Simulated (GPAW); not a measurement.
Planning a run of GPAW 26.7.0 on ZnBr2 (1T monolayer). The input:

```python
import json
import numpy as np
from gpaw.mpi import world
from gpaw.hybrids.eigenvalues import non_self_consistent_eigenvalues

dft, vxc, vxc_hyb = non_self_consistent_eigenvalues('full.gpw', 'PBE0', 11, 15, kpt_indices=[0, 1, 9])
res = {'dft': dft[0], 'hybrid': (dft - vxc + vxc_hyb)[0]}
if world.rank == 0:
    with open('hybrid.txt', 'w') as f:
        for k, e0, e1 in zip([0, 1, 9], res['dft'], res['hybrid']):
            print(k, ' '.join(f'{x:9.4f}' for x in e0), '|', ' '.join(f'{x:9.4f}' for x in e1), file=f)

if world.rank == 0:
    with open('result.json', 'w') as f:
        json.dump(res, f, default=lambda x: x.tolist())
```

```sh
mpirun -n 8 gpaw python run.py
```

The stored states that it reads are on a 9×9×1 mesh. The cell holds 3 atoms: 1 Zn and 2 Br. Cell: a = 3.660 Å, b = 3.660 Å, c = 13.800 Å, α = 90.0°, β = 90.0°, γ = 120.0°. Vacuum lies along c.

**Question.** How long will it take on 8 MPI ranks of Intel Xeon Platinum 8375C at 2.90GHz (Ice Lake), shared host, and how much memory?

It took 16 s; on shared hardware allow 7.9 s to 32 s. Peak host memory was 2.7 GiB.

[Paths, hosts, dates, memory and timing lines, banners, echoed tables and standing remarks are left out of the program output.]

[Logs are printed without paths, hosts, clocks, repeated set-up lines and the standing remarks that a program may print on its own settings, such as how far it seeks lower states.]

[Runs of the session that timed out or met a known fault of the program may be left out.]

[Hosts, paths, dates, database ids (printed as entryN), source tags and the programs' standing remarks are cut or masked in the printed files.]
